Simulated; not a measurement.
# 1T-SrI2 monolayer in a perpendicular field, part 2 of 2

Wanted: the out-of-plane response of the 1T-SrI2 monolayer. A positive field points along +c.

Plane-wave DFT, PBE-D3(BJ), built-in PAW (set soft_1); PAW set soft_1.

So far. Step 2 (Relaxing the slab): The lattice constant a goes from 4.522 to 4.720 Å.

### 3. Single point, field 0

A sawtooth potential applies the field, turning back in the middle of the vacuum. With the dipole correction the typed value is the field outside the slab. The induced dipole is small, so the SCF threshold is tight.

The cell differs from the one that the last finished run ended in (c 38.812 → 21.657 Å).

File input.yaml:

```yaml
crystal:
  lattice:
    - [4.7195758055, 0.0, 0.0]
    - [-2.3597879027, 4.0872725426, 0.0]
    - [0.0, 0.0, 21.6569134922]
  atoms:
    - { symbol: I, position: [0.6666666667, 0.3333333333, 0.4155716835] }
    - { symbol: Sr, position: [0.0, 0.0, 0.5] }
    - { symbol: I, position: [0.3333333333, 0.6666666667, 0.5844283165] }
kpoints:
  mp_grid: { grid: [12, 12, 1] }
  band_path:
    path: [[0, 0, 0], [0.5, 0, 0], [0.33333333, 0.33333333, 0], [0, 0, 0]]
    npoints: 16
hamiltonian:
  xc: pbe
  dispersion: d3bj
  pseudopotentials: { kind: paw, paw: { folder: soft_1 } }
scf:
  occupations: { method: fermi_dirac, width: 0.02585 }
  convergence: { dr2_threshold: 1.0e-10 }
efield:
  axis: 3
  dipole_correction: true
  ramp_position: 0.97
  ramp_width: 0.06
  amplitude: 0
output:
  dos: { projected: true, e_range: [-6, 5] }
  write_potential: true
  write_density: true
  volumetric_format: npy
  elf: true
```

Command:

```bash
> dft run input.yaml --threads 2 --pin off --max-ram 3072MiB --backend cpu --events-out ev --progress --plain --runs-dir out
```

Numbers of over 12 decimals in the logs are rounded to 6 here.

Output:

```text
[...]
Crystal: 3 atoms, lattice volume = 417.766 Å³
Basis set: ecut = 420 eV, 8107 PW (Γ)
Bands: 27, of which v1, the nominal top of the filled ones, is band 22 counted from 1 (21 counted from 0)
Symmetry: 6 space group operations
k-points: 19 of 144 (time reversal used)
[...]
SCF iter   1: F=—  HF=-18576.034753 eV  |F-HF|=—  |Δ(HF+E_count)|=         —  Δρ=7.65e-3  dr2=4.99e-1  ethr=1.14e-3  p=0.000 e·Å  D=3.88e-14 V/Å  ΔV_dip=-0.00 eV  dr2_dipole=2.76e-15  V_vac-E_F(+/−)=5.42/5.42 eV  ⟨swp⟩=1.1  Hψ=4780  notcnv=0
efield: sawtooth ramp at fractional position 0.9700 (set: `efield.ramp_position`, or a place that a band, a saddle search or an elastic batch's reference lends), width 0.0600; the density the first Hamiltonian is built on has a dipole p = 0.000 e·Å; the dipole correction subtracts the counter field D = 3.88e-14 V/Å, which shifts the + side's vacuum level by -0.00 eV against the − side's; the planar-averaged density in the ramp window peaks in size at 3.6e-6 e/Å³
[...]
SCF iter   2: F=—  HF=-18575.970262 eV  |F-HF|=—  |Δ(HF+E_count)|=   6.45e-2  Δρ=3.64e-3  dr2=7.52e-2  ethr=1.13e-3  p=0.000 e·Å  D=1.86e-7 V/Å  ΔV_dip=-0.00 eV  dr2_dipole=4.02e-11  V_vac-E_F(+/−)=4.94/4.94 eV  ⟨swp⟩=3.1  Hψ=814  notcnv=0
[...]
SCF iter  10: F=-18575.995574 eV  HF=-18575.995574 eV  |F-HF|=7.28e-12  |Δ(HF+E_count)|=  2.87e-10  Δρ=7.92e-8  dr2=4.52e-11  ethr=1.00e-12  p=0.000 e·Å  D=2.60e-7 V/Å  ΔV_dip=-0.00 eV  dr2_dipole=1.75e-12  V_vac-E_F(+/−)=4.75/4.75 eV  ⟨swp⟩=5.2  Hψ=1898  notcnv=0
SCF 1 converged in 10 iterations: F = -18575.995574 eV  dr2 = 4.52e-11
[...]
NSCF: frozen V_eff on 49 k-points
efield: sawtooth ramp at fractional position 0.9700 (kept from the solve that this one continues, or follows in the run), width 0.0600; the density the first Hamiltonian is built on has a dipole p = 0.000 e·Å; the dipole correction subtracts the counter field D = 2.60e-7 V/Å, which shifts the + side's vacuum level by -0.00 eV against the − side's; the planar-averaged density in the ramp window peaks in size at 3.6e-6 e/Å³
[...]
SCF converged after 10 iterations
Free energy (F): -18575.995574 eV
[...]
Internal energy: -18575.995574 eV  (E = F + TS)
E sigma→0 (E₀):  -18575.995574 eV
Fermi energy:    -1.393486 eV
Dipole field:    D = -0.000001 V/Å  (p = -0.000002 e·Å, saw-weighted, corrected)
Work function:   Φ+ = 4.7454 eV   Φ− = 4.7454 eV
Levels:          The Fermi level and band energies are counted from a zero that moves with the ramp; work functions are not
[...]
--- Band table (eV; the first three rows and the last of 19) ---
  k-point 0: bands = [... 18 lower, -4.1236, -3.7244, -3.4970, -3.4970, 1.1126, 1.6577, 1.6577, 1.9115, ... 1 higher]
  k-point 1: bands = [... 18 lower, -4.1223, -3.6648, -3.6290, -3.5310, 1.2816, 1.5706, 1.7412, 1.9259, ... 1 higher]
  k-point 2: bands = [... 18 lower, -4.1189, -3.9356, -3.6202, -3.6093, 1.2709, 1.8409, 1.9706, 2.0087, ... 1 higher]
  k-point 18: bands = [... 18 lower, -4.6802, -4.1728, -4.0562, -4.0562, 1.9712, 2.0639, 2.0639, 3.3982, ... 1 higher]
```

The job ended after 12 s (2 threads of Intel Xeon Platinum 8559C (Emerald Rapids), shared host; peak memory 0.88 GiB; 23 s of CPU time).

The column dr2 measures how far the density is from self-consistency, as an energy; F and HF (Harris–Foulkes) agree once it is small.

This step gave:

- dipole along the normal: -2.24e-6 e·Å
- gap along the path: 4.208 eV
- smallest direct gap along the path: 4.610 eV
- ionisation energy, upper face: 6.849 eV
- electron affinity, upper face: 2.641 eV
- gap, the smaller of path and mesh: 4.208 eV

Running mean over a fixed 2.7 Å (it still follows the layers) of the planar mean; the ramp of the sawtooth is left out. Electron's electrostatic potential energy less the Fermi level against z:

z (Å), electron's electrostatic potential energy less the Fermi level (eV) and a bar from the least value:
```
      3.0       4.75 ##############################
      3.5       4.75 ##############################
      4.0       4.75 ##############################
      4.5       4.74 ##############################
      5.0       4.74 ##############################
      5.5       4.74 ##############################
      6.0       4.70 ##############################
      6.5       4.56 #############################
      7.0       3.91 ############################
      7.5       2.54 ########################
      8.0       0.99 ###################
      8.5      -0.51 ###############
      9.0      -1.90 ###########
      9.5      -4.25 ####
     10.0      -5.62 
     10.5      -5.51 
     11.0      -5.47 #
     11.5      -5.65 
     12.0      -4.91 ##
     12.5      -2.55 #########
     13.0      -0.89 ##############
     13.5       0.49 ##################
     14.0       2.07 ######################
     14.5       3.52 ##########################
     15.0       4.45 #############################
     15.5       4.68 ##############################
     16.0       4.73 ##############################
     16.5       4.74 ##############################
     17.0       4.74 ##############################
     17.5       4.75 ##############################
     18.0       4.75 ##############################
     18.5       4.75 ##############################
```

The density of states has structure finer than the step of the table below, so its rows give means over 0.25 eV, whole bins alone (the curve runs from -6 to 3.26 eV). Peaks (eV: height): -3.600: 10.8, -3.520: 13.5, -3.300: 23.0, -2.860: 18.0, -2.770: 23.2, -2.550: 14.4, -2.220: 12.6.

Table of density of states by energy, zero at the Fermi level of the run, which the smearing sets inside the gap; means over each step:

| energy (eV) | density of states (states/eV a cell) |
| --- | --- |
| -4.25 | 0 |
| -4.00 | 0.00678 |
| -3.75 | 3.41 |
| -3.50 | 4.68 |
| -3.25 | 5.98 |
| -3.00 | 3.33 |
| -2.75 | 14.6 |
| -2.50 | 8.76 |
| -2.25 | 5.49 |
| -2.00 | 0.0860 |
| -1.75 | 0 |
| -1.50 | 0 |
| -1.25 | 0 |
| -1.00 | 0 |
| -0.75 | 0 |
| -0.50 | 0 |
| -0.25 | 0 |
| 0.00 | 0 |
| 0.25 | 0 |
| 0.50 | 0 |
| 0.75 | 0 |
| 1.00 | 0 |
| 1.25 | 0 |
| 1.50 | 0 |
| 1.75 | 0 |
| 2.00 | 0.0450 |
| 2.25 | 1.85 |
| 2.50 | 2.37 |
| 2.75 | 2.92 |
| 3.00 | 1.94 |

Projected DOS per atom over height of the atomic layer and energy from the Fermi level. Layers: I Sr I from below.

Values in states/eV, 22 rows by 3 columns, each cell a mean:
```
0.05 0.20 0.05
0.04 0.17 0.04
0.01 0.02 0.01
0.00 0.00 0.00
0.00 0.00 0.00
0.00 0.00 0.00
0.00 0.00 0.00
0.00 0.00 0.00
0.00 0.00 0.00
0.00 0.00 0.00
0.00 0.00 0.00
0.00 0.00 0.00
0.39 0.00 0.39
3.83 0.04 3.83
5.11 0.06 5.11
2.18 0.05 2.18
1.98 0.72 1.98
0.00 0.00 0.00
0.00 0.00 0.00
0.00 0.00 0.00
0.00 0.00 0.00
0.00 0.00 0.00
```
Columns: height of the atomic layer (Å) from 9 to 12.7; rows upwards: energy from the Fermi level (eV) from -5.96 to 3.22.

Electronic bands along the path, in eV, zero at the Fermi level of the run, which the smearing sets inside the gap:

```
  point  band 19  band 20  band 21  band 22  band 23  band 24  band 25  band 26
      Γ    -2.73    -2.33    -2.10    -2.10     2.51     3.05     3.05     3.31
halfway    -2.82    -2.72    -2.34    -2.25     2.45     3.47     3.69     3.69
      M    -2.71    -2.69    -2.60    -2.55     2.10     3.94     3.98     4.52
halfway    -2.88    -2.77    -2.65    -2.61     2.53     3.82     3.91     4.62
      K    -3.29    -2.78    -2.66    -2.66     3.36     3.46     3.46     4.79
halfway    -2.88    -2.77    -2.48    -2.27     2.78     3.03     3.76     4.02
      Γ    -2.73    -2.33    -2.10    -2.10     2.51     3.05     3.05     3.31
```

Valence density in the ca plane at fractional y = 0.000, with atoms of Sr within 0.2 Å of it. It is the smooth field of the valence electrons, not physical close to the nuclei.

Ten steps, logarithmic in the rise over the least value, from '0' (0.0 e/Å³) to '9' (2.5 e/Å³), each cell a mean:
```
00000000000000000001147999974110000000000000
00000000000000000011235899853211000000000000
00000000000000000122233566532222100000000000
00000000000000001233333222233333210000000000
00000000000000001234443222234443210000000000
00000000000000012344543222234544321000000000
00000000000000012344443222234444311000000000
00000000000000001234433222233443210000000000
00000000000000001123333344333332110000000000
00000000000000000112224677642221100000000000
00000000000000000001136999963110000000000000
00000000000000000001147999974100000000000000
```
Columns run along c (16.0 Å, from fractional 0.09 to 0.83 of the cell), rows up along a (4.7 Å). Atoms in or near the plane, at fractional coordinates: Sr at (0.50, 0.00).

ELF in the ca plane at fractional y = 0.000, with atoms of Sr within 0.2 Å of it. It is the smooth field of the valence electrons, not physical close to the nuclei.

Ten even steps from '0' (0.00) to '9' (0.84), each cell a mean:
```
00000000000000000000028955982000000000000000
00000000000000000001005999940010000000000000
00000000000000001234311366311343210000000000
00000000000000023577752000025777532000000000
00000000000000135788886200268888753100000000
00000000000000246889987411478998864200000000
00000000000000246789987311378988764200000000
00000000000000135688874100147888652100000000
00000000000000012456531122113565421000000000
00000000000000000122102799720122100000000000
00000000000000000000017988971000000000000000
00000000000000000000039822993000000000000000
```
Columns run along c (16.0 Å, from fractional 0.09 to 0.83 of the cell), rows up along a (4.7 Å). Atoms in or near the plane, at fractional coordinates: Sr at (0.50, 0.00).

Electrostatic potential energy in the ca plane at fractional y = 0.000, with atoms of Sr within 0.2 Å of it. With pseudopotentials it is smooth inside the atoms' cores, unlike the true potential.

Ten even steps from '0' (-26 eV) to '9' (3 eV), each cell a mean:
```
99999999999999999999863000036899999999999999
99999999999999999999875200257899999999999999
99999999999999999999987655678999999999999999
99999999999999999999988877888999999999999999
99999999999999999998889888898889999999999999
99999999999999999988889999998888999999999999
99999999999999999998889999998889999999999999
99999999999999999999888888888899999999999999
99999999999999999999988766788999999999999999
99999999999999999999886422468899999999999999
99999999999999999999874000047899999999999999
99999999999999999999862000026899999999999999
```
Columns run along c (16.0 Å, from fractional 0.09 to 0.83 of the cell; values clipped at the 3rd and 97th percentile), rows up along a (4.7 Å). Atoms in or near the plane, at fractional coordinates: Sr at (0.50, 0.00).

The gap is 4.21 eV, with the valence edge 6.85 eV and the conduction edge 2.64 eV under the upper vacuum level. Spin-orbit coupling, left out in this run, matters for the bands of elements this heavy.

### 4. Atoms held, field 0.1 V/Å

Edit input.yaml of step 3 so:

```diff
@@ -24,7 +24,6 @@
   dipole_correction: true
-  ramp_position: 0.97
-  ramp_width: 0.06
-  amplitude: 0
+  ramp_position: 0.9307
+  ramp_width: 0.1385
+  amplitude: 0.1
 output:
-  dos: { projected: true, e_range: [-6, 5] }
   write_potential: true
@@ -32,2 +31 @@
   volumetric_format: npy
-  elf: true
```

Output:

```text
[...]
Crystal: 3 atoms, lattice volume = 417.766 Å³
Basis set: ecut = 420 eV, 8107 PW (Γ)
Bands: 27, of which v1, the nominal top of the filled ones, is band 22 counted from 1 (21 counted from 0)
Symmetry: 6 space group operations
k-points: 19 of 144 (time reversal used)
[...]
k-point 0: bands = [... 18 lower, -4.1263, -3.7236, -3.4952, -3.4952, 1.1077, 1.6572, 1.6572, 1.9026, ... 1 higher]
  k-point 1: bands = [... 18 lower, -4.1251, -3.6658, -3.6255, -3.5290, 1.2763, 1.5695, 1.7407, 1.9180, ... 1 higher]
  k-point 2: bands = [... 18 lower, -4.1221, -3.9330, -3.6178, -3.6085, 1.2698, 1.8273, 1.9702, 2.0071, ... 1 higher]
  k-point 18: bands = [... 18 lower, -4.6520, -4.1710, -4.0889, -4.0224, 1.9702, 2.0618, 2.0649, 3.3687, ... 1 higher]
[key lines of the parts left out:]
SCF converged after 11 iterations
Free energy (F): -18575.998269 eV
Fermi energy:    -1.392902 eV
Dipole field:    D = 0.023350 V/Å  (p = 0.053910 e·Å, saw-weighted, corrected)
```

It took 12 s on 2 threads; peak memory 0.73 GiB; 24 s of CPU time.

The dipole is 0.0539 e·Å, and the gap 4.206 eV.

### 5. Single point, field -0.1 V/Å

Edit input.yaml of step 4 so:

```diff
@@ -26,3 +26,3 @@
   ramp_width: 0.1385
-  amplitude: 0.1
+  amplitude: -0.1
 output:
```

Output:

```text
[...]
Crystal: 3 atoms, lattice volume = 417.766 Å³
Basis set: ecut = 420 eV, 8107 PW (Γ)
Bands: 27, of which v1, the nominal top of the filled ones, is band 22 counted from 1 (21 counted from 0)
Symmetry: 6 space group operations
k-points: 19 of 144 (time reversal used)
[...]
k-point 0: bands = [... 18 lower, -4.1265, -3.7238, -3.4953, -3.4953, 1.1075, 1.6571, 1.6571, 1.9025, ... 1 higher]
  k-point 1: bands = [... 18 lower, -4.1252, -3.6659, -3.6257, -3.5292, 1.2761, 1.5693, 1.7406, 1.9179, ... 1 higher]
  k-point 2: bands = [... 18 lower, -4.1223, -3.9332, -3.6179, -3.6087, 1.2697, 1.8272, 1.9700, 2.0069, ... 1 higher]
  k-point 18: bands = [... 18 lower, -4.6522, -4.1711, -4.0891, -4.0226, 1.9700, 2.0616, 2.0647, 3.3685, ... 1 higher]
[key lines of the parts left out:]
SCF converged after 11 iterations
Free energy (F): -18575.998269 eV
Fermi energy:    -1.393068 eV
Dipole field:    D = -0.023350 V/Å  (p = -0.053910 e·Å, saw-weighted, corrected)
```

Wall time 12 s (2 threads); peak memory 0.75 GiB; 24 s of CPU time.

The dipole is -0.0539 e·Å, and the gap 4.206 eV.

### 6. Response, atoms held

This step: plane-wave DFT, PBE-D3(BJ), built-in PAW (set soft_1); response to a field along the normal, atoms held; PAW set soft_1.

The dipoles give the slope, and the difference of two potentials shows where the field is screened.

Numbers from this step:

| Quantity | Value |
| --- | --- |
| equivalent conductor thickness p/(ε₀AE) | 5.057 Å |
| distance between the outer atoms | 3.657 Å |

Dipole of the cell against applied field:

```
applied field (V/Å)  dipole of the cell (e·Å)
            -0.1000                   -0.0539
             0.0000                   -2.2e-6
             0.1000                    0.0539
```

Local field over the applied field, running mean. From the potentials at -0.1 and 0.1 V/Å; running mean over 2.5 Å. Local field over applied field against z:

z (Å), local field over applied field and a bar from the least value:
```
      4.5      0.999 ##############################
      5.0      0.996 ##############################
      5.5      0.988 ##############################
      6.0      0.965 #############################
      6.5      0.909 ###########################
      7.0      0.800 ######################
      7.5      0.652 #################
      8.0      0.489 ###########
      8.5      0.341 #####
      9.0      0.240 #
      9.5      0.210 
     10.0      0.226 #
     10.5      0.246 #
     11.0      0.249 #
     11.5      0.233 #
     12.0      0.213 
     12.5      0.224 #
     13.0      0.302 ###
     13.5      0.440 #########
     14.0      0.601 ###############
     14.5      0.757 #####################
     15.0      0.881 #########################
     15.5      0.952 ############################
     16.0      0.983 #############################
     16.5      0.994 ##############################
     17.0      0.998 ##############################
     17.5      0.999 ##############################
```

Electrons, planar mean, per unit field. Induced electron density against z:

```csv
z (Å),induced electron density (e/Å³ per V/Å)
4.5,4.6e-6
5.0,1.6e-5
5.5,5.2e-5
6.0,1.6e-4
6.5,4.6e-4
7.0,0.00121
7.5,0.00253
8.0,0.00313
8.5,0.00154
9.0,5.3e-4
9.5,-3.6e-4
10.0,-0.00123
10.5,-7.2e-4
11.0,3.8e-4
11.5,0.00124
12.0,6.0e-4
12.5,-1.3e-4
13.0,-0.00126
13.5,-0.00273
14.0,-0.00293
14.5,-0.00157
15.0,-6.4e-4
15.5,-2.3e-4
16.0,-7.5e-5
16.5,-2.3e-5
17.0,-6.8e-6
17.5,-1.9e-6
```

The smaller of the gaps on the path and on the k-mesh, counted as 0 under 0.03 eV; in a wide-gap layer a fall can come from a state in the tilted vacuum. The gap stays at 4.21 eV for applied field from -0.1 to 0.1 V/Å.

By hand: between -0.1 and 0.1 V/Å the dipole changes by 0.1078 e·Å, a slope of 0.5391 e·Å²/V. A perfect conductor of thickness t has p = ε₀AEt, so t = 180.95 × 0.5391 / 19.290 = 5.06 Å (e/ε₀ = 180.95 V·Å, A in Å²).

The induced dipole is that of a conductor 5.06 Å thick.

### 7. Results

| Item | Value |
| --- | --- |
| gap without field | 4.21 eV |
| ionisation energy, upper face | 6.85 eV |
| electron affinity, upper face | 2.64 eV |
| equivalent conductor thickness, atoms held | 5.06 Å |

The induced dipole equals that of a perfect conductor 5.06 Å thick, while the outer atoms lie 3.66 Å apart; an out-of-plane ε follows only once a thickness t is chosen, by 1 − 1/ε = 5.06 Å / t. The gap stays within 0.01 eV of 4.21 eV over the fields run, up to 0.1 V/Å in size. Semilocal functionals give gaps that are too small, and excitons are not included. Spin-orbit coupling is left out, which matters for the bands of elements this heavy.

[Logs are printed without paths, hosts, clocks, repeated set-up lines and the standing remarks that a program may print on its own settings, such as how far it seeks lower states.]

[Hosts, paths, dates, database ids (printed as entryN), source tags and the programs' standing remarks are cut or masked in the printed files.]

[Maps of the electrostatic potential energy from the program leave out the sawtooth potential of an applied field or a dipole correction, so their vacuum need not be flat; planar profiles and work functions include it.]
